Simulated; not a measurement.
# CdInCl3 (model cell, started as cubic perovskite with Cd in the octahedra): phonon inputs changed

Aim: a phonon run on CdInCl3 (model cell, started as cubic perovskite with Cd in the octahedra) at the usual settings, then tests of other inputs against it.

Calculated with an electronic-structure code; DFT PBEsol, scalar-relativistic, plane waves, PAW; PAW set soft_1.

Report form: the programs' logs are mostly left out.

The structure was built from a prototype and need not be the compound's stable phase.

### 1. The structure

Symmetry: Pm-3m, No. 221, cubic system. Conventional cell: a = 5.124 Å, b = 5.124 Å, c = 5.124 Å, α = 90.00°, β = 90.00°, γ = 90.00°. In has 12 Cl at 3.62 Å nearest. Nearest to Cd lie 6 Cl at 2.56 Å. Nearest to Cl lie 2 Cd at 2.56 Å. Farther neighbours and most contacts between anions are not listed.

As a file:

```cif
data_structure
_symmetry_space_group_name_H-M 'P 1'
_symmetry_Int_Tables_number 1
_cell_length_a 5.1238
_cell_length_b 5.1238
_cell_length_c 5.1238
_cell_angle_alpha 90.000
_cell_angle_beta 90.000
_cell_angle_gamma 90.000
_cell_volume 134.52
loop_
_atom_site_label
_atom_site_type_symbol
_atom_site_fract_x
_atom_site_fract_y
_atom_site_fract_z
_atom_site_occupancy
In1 In 0.00000 0.00000 0.00000 1
Cd2 Cd 0.50000 0.50000 0.50000 1
Cl3 Cl 0.50000 0.50000 0.00000 1
Cl4 Cl 0.50000 0.00000 0.50000 1
Cl5 Cl 0.00000 0.50000 0.50000 1
```

### 2. Modes at Γ

The cell comes from relaxations at this level that are not shown. The zone centre comes first: it holds the modes that light can see, as far as symmetry allows. The response to a homogeneous field gives the Born charges and the dielectric tensor.

Input file input.yaml:

```yaml
crystal:
  lattice:
    - [5.1238010624, 0.0, 0.0]
    - [0.0, 5.1238010624, 0.0]
    - [0.0, 0.0, 5.1238010624]
  atoms:
    - { symbol: In, position: [0.0, 0.0, 0.0] }
    - { symbol: Cd, position: [0.5, 0.5, 0.5] }
    - { symbol: Cl, position: [0.5, 0.5, 0.0] }
    - { symbol: Cl, position: [0.5, 0.0, 0.5] }
    - { symbol: Cl, position: [0.0, 0.5, 0.5] }
kpoints:
  mp_grid: { grid: [6, 6, 6] }
hamiltonian:
  xc: pbesol
  pseudopotentials: { kind: paw, paw: { folder: soft_1 }, xc_functional: pbe }
scf:
  occupations: { method: fixed }
output:
  eigenvalues: true
phonons:
  method: dfpt
  dielectric: true
  rigid_motions: translations
```

Command:

```console
$ dft run input.yaml --threads 4 --pin off --max-ram 16384MiB --backend cpu --events-out ev --progress --plain --runs-dir out
```

The job ended after 60 s (4 threads of Arm Neoverse V2, shared host; peak memory 1.6 GiB).

This step gave:

- gap on the k-mesh: 1.788 eV
- volume per atom: 26.90 Å³
- sum-rule residual before enforcement: 1.54e-4 eV/Å²
- miss of the charge sum rule: 0.001842 e
- estimated error of the dielectric tensor: 0.01148
- estimated error of the Born charges: 0.02271 e
- point group: m-3m
- highest optical mode at the zone centre (no LO-TO term): 265.2 cm⁻¹
- lowest optical zone-centre mode: -56.45 cm⁻¹
- mean high-frequency dielectric constant: 4.407
- largest Born charge (third of the trace): 2.690 e
- top of the zone-centre spectrum with the field: 290.2 cm⁻¹

Without the LO-TO term. Patterns of degenerate modes are one choice out of their space. Modes at Γ, with each element's share of the kinetic energy (negative means imaginary):

| mode | frequency (cm⁻¹) | symmetry | In % | Cd % | Cl % |
| --- | --- | --- | --- | --- | --- |
| 1 | -56.5 | T1u | 48 | 0 | 52 |
| 2 | -56.5 | T1u | 48 | 0 | 52 |
| 3 | -56.5 | T1u | 48 | 0 | 52 |
| 4 | 0.0 | acoustic | 34 | 34 | 32 |
| 5 | 0.0 | acoustic | 34 | 34 | 32 |
| 6 | 0.0 | acoustic | 34 | 34 | 32 |
| 7 | 36.1 | T2u | 0 | 0 | 100 |
| 8 | 36.1 | T2u | 0 | 0 | 100 |
| 9 | 36.1 | T2u | 0 | 0 | 100 |
| 10 | 53.2 | T1u | 18 | 53 | 29 |
| 11 | 53.2 | T1u | 18 | 53 | 29 |
| 12 | 53.2 | T1u | 18 | 53 | 29 |
| 13 | 265.2 | T1u | 0 | 13 | 87 |
| 14 | 265.2 | T1u | 0 | 13 | 87 |
| 15 | 265.2 | T1u | 0 | 13 | 87 |

Displacements in mode 1 (-56.5 cm⁻¹), the largest set to 1:
```
In1 -0.16  0.12  0.77
Cd2  0.01 -0.01 -0.06
Cl3  0.21 -0.15 -0.31
Cl4  0.21 -0.05 -1.00
Cl5  0.06 -0.15 -1.00
```

Displacements in mode 13 (265.2 cm⁻¹), the largest set to 1:
```
In1 -0.01  0.00  0.00
Cd2 -0.22  0.00  0.00
Cl3 -0.14  0.00  0.00
Cl4 -0.14  0.00  0.00
Cl5  1.00  0.00  0.00
```

Before it was imposed, the acoustic sum rule was missed by 1.5e-4 eV/Å² and the charge sum rule by 0.0018 e. Small misses are needed for a sound result but don't prove that mesh and cutoff are converged. The lowest optical mode is imaginary, 56.5i cm⁻¹, so the energy falls along it.

### 3. Phonons on a q mesh

Stability and thermal properties need the whole zone. Linear response on a 2×2×2 q mesh gives force constants as far as a supercell of that size would, and the tensors from the zone-centre run are typed in so that the long-range dipole term is interpolated apart.

input.yaml, the sections that differ from step 2:

```yaml
phonons:
  method: dfpt
  qmesh: [2, 2, 2]
  temperatures: { t_max: 1000, t_step: 50 }
  qpath:
    path:
      - [[0.0, 0.0, 0.0], [0.0, 0.5, 0.0], [0.5, 0.5, 0.0], [0.0, 0.0, 0.0], [0.5, 0.5, 0.5], [0.0, 0.5, 0.0]]
      - [[0.5, 0.5, 0.5], [0.5, 0.5, 0.0]]
    npoints: 10
  non_analytic_term:
    high_frequency_dielectric_tensor: [[4.407, 0.0, 0.0], [0.0, 4.407, 0.0], [0.0, 0.0, 4.407]]
    born_effective_charges:
      - { species: In, tensor: [[1.9655, 0.0, 0.0], [0.0, 1.9655, 0.0], [0.0, 0.0, 1.9655]] }
      - { species: Cd, tensor: [[2.6902, 0.0, 0.0], [0.0, 2.6902, 0.0], [0.0, 0.0, 2.6902]] }
      - { species: Cl, tensor: [[-1.2486, 0.0, 0.0], [0.0, -1.2486, 0.0], [0.0, 0.0, -2.1585]] }
      - { species: Cl, tensor: [[-1.2486, 0.0, 0.0], [0.0, -2.1585, 0.0], [0.0, 0.0, -1.2486]] }
      - { species: Cl, tensor: [[-2.1585, 0.0, 0.0], [0.0, -1.2486, 0.0], [0.0, 0.0, -1.2486]] }
    source: "zone-centre run at this cell"
# crystal, kpoints, hamiltonian, scf, output: as in step 2
```

Wall time 2.2 min (4 threads); peak memory 1.1 GiB.

Numbers from this step:

| Item | Value |
| --- | --- |
| sum-rule residual before enforcement | 3.16e-5 eV/Å² |
| lowest frequency on the path | -71.70 cm⁻¹ |
| highest frequency on the path or at a solved wavevector | 312.9 cm⁻¹ |
| lowest mode on the q mesh (acoustic modes at Γ apart) | -71.7 cm⁻¹ |

Frequencies (cm⁻¹) solved at each irreducible wavevector; negative means imaginary. Frequencies by wavevector, by row:

| q in reciprocal lattice units | star | mode 1 | mode 2 | mode 3 | mode 4 | mode 13 | mode 14 | mode 15 |
| --- | --- | --- | --- | --- | --- | --- | --- | --- |
| 0 0 0 | 1 | -56.5 | -56.5 | -56.5 | 0 | 265.2 | 265.2 | 265.2 |
| 0 0 -0.5 | 3 | -41.2 | -41.2 | 22.4 | 22.4 | 265.2 | 265.5 | 265.5 |
| 0 -0.5 -0.5 | 3 | -71.7 | -46.8 | -46.8 | -28 | 169 | 265.8 | 293.8 |
| -0.5 -0.5 -0.5 | 1 | -71.4 | -71.4 | -71.4 | -42.9 | 168.3 | 168.3 | 312.9 |

Symmetry leaves 4 wavevectors to solve. The lowest mode among them, the acoustic zeros apart, lies at q = (0, -0.5, -0.5) and is imaginary, 71.7i cm⁻¹, so the energy falls along it.

### 4. Test: three SCF iterations

The change under test: three SCF iterations. The ground state may not be reached. Against the base run the input also has no typed dielectric and Born tensors and no q mesh.

input.yaml, the sections that differ from step 3:

```yaml
scf:
  occupations: { method: fixed }
  max_iter: 3
phonons:
  method: dfpt
# crystal, kpoints, hamiltonian, output: as in step 3
```

Run time: 4 s. Hardware: 4 threads; peak memory 0.51 GiB.

The program's message: “did not converge after 3 iterations: dr2 = 3.50e-2 (threshold 1.00e-10), under the density mixer `msr1`, which `scf.mixing.algorithm: auto` chose by the deck's other keys (type `scf.mixing.algorithm: …”

The fault put into the input: too few SCF iterations.

### 5. Test: a typed displacement of 0.002 Å

The change under test: a typed displacement of 0.002 Å. A short step drowns in force noise and a long one picks up anharmonic terms. Against the base run the input also has finite displacements, to which this key belongs, in place of linear response, in the unit cell and no typed dielectric and Born tensors.

input.yaml, as its differences from that of step 4:

```diff
@@ -18,3 +18,2 @@
   occupations: { method: fixed }
-  max_iter: 3
 output:
@@ -22,2 +21,4 @@
 phonons:
-  method: dfpt
+  method: fd
+  supercell: [1, 1, 1]
+  amplitude: 0.002
```

Elapsed: 12 s, on 4 threads; peak memory 0.55 GiB; 43 s of CPU time.

This step gave:

| Property | Result |
| --- | --- |
| sum-rule residual before enforcement | 7.80e-4 eV/Å² |
| highest optical mode at the zone centre (no LO-TO term) | 265.3 cm⁻¹ |
| lowest optical zone-centre mode | -56.46 cm⁻¹ |

Without the LO-TO term. Patterns of degenerate modes are one choice out of their space. Modes at Γ, with each element's share of the kinetic energy (negative means imaginary):

| mode | frequency (cm⁻¹) | symmetry | In % | Cd % | Cl % |
| --- | --- | --- | --- | --- | --- |
| 1 | -56.5 | T1u | 48 | 0 | 52 |
| 2 | -56.5 | T1u | 48 | 0 | 52 |
| 3 | -56.5 | T1u | 48 | 0 | 52 |
| 4 | 0.0 | acoustic | 34 | 34 | 32 |
| 5 | 0.0 | acoustic | 34 | 34 | 32 |
| 6 | 0.0 | acoustic | 34 | 34 | 32 |
| 7 | 36.1 | T2u | 0 | 0 | 100 |
| 8 | 36.1 | T2u | 0 | 0 | 100 |
| 9 | 36.1 | T2u | 0 | 0 | 100 |
| 10 | 53.2 | T1u | 18 | 53 | 29 |
| 11 | 53.2 | T1u | 18 | 53 | 29 |
| 12 | 53.2 | T1u | 18 | 53 | 29 |
| 13 | 265.3 | T1u | 0 | 13 | 87 |
| 14 | 265.3 | T1u | 0 | 13 | 87 |
| 15 | 265.3 | T1u | 0 | 13 | 87 |

With finite displacements and a typed displacement of 0.002 Å in place of linear response, the modes at Γ move by less than 0.1 cm⁻¹.

### 6. Outcome

| Quantity | Value |
| --- | --- |
| highest optical mode at the zone centre (no LO-TO term), base | 265 cm⁻¹ |
| lowest optical zone-centre mode, base | -56.5 cm⁻¹ |
| highest optical mode at the zone centre (no LO-TO term), a typed displacement of 0.002 Å | 265 cm⁻¹ |
| lowest optical zone-centre mode, a typed displacement of 0.002 Å | -56.5 cm⁻¹ |

What this shows: With three SCF iterations the run did not converge: too few SCF iterations. With finite displacements and a typed displacement of 0.002 Å in place of linear response, the modes at Γ move by less than 0.1 cm⁻¹. The base run itself has imaginary modes: it ran to its end, but the structure is not a minimum. The PAW files were made for PBE and serve the other functionals too. The starting cell was built on a prototype and not taken from a measurement, so the phase need not exist. These are harmonic frequencies at zero temperature: anharmonic shifts, linewidths and thermal expansion are left out.

[Logs are printed without paths, hosts, clocks, repeated set-up lines and the standing remarks that a program may print on its own settings, such as how far it seeks lower states.]

[Hosts, paths, dates, database ids (printed as entryN), source tags and the programs' standing remarks are cut or masked in the printed files.]
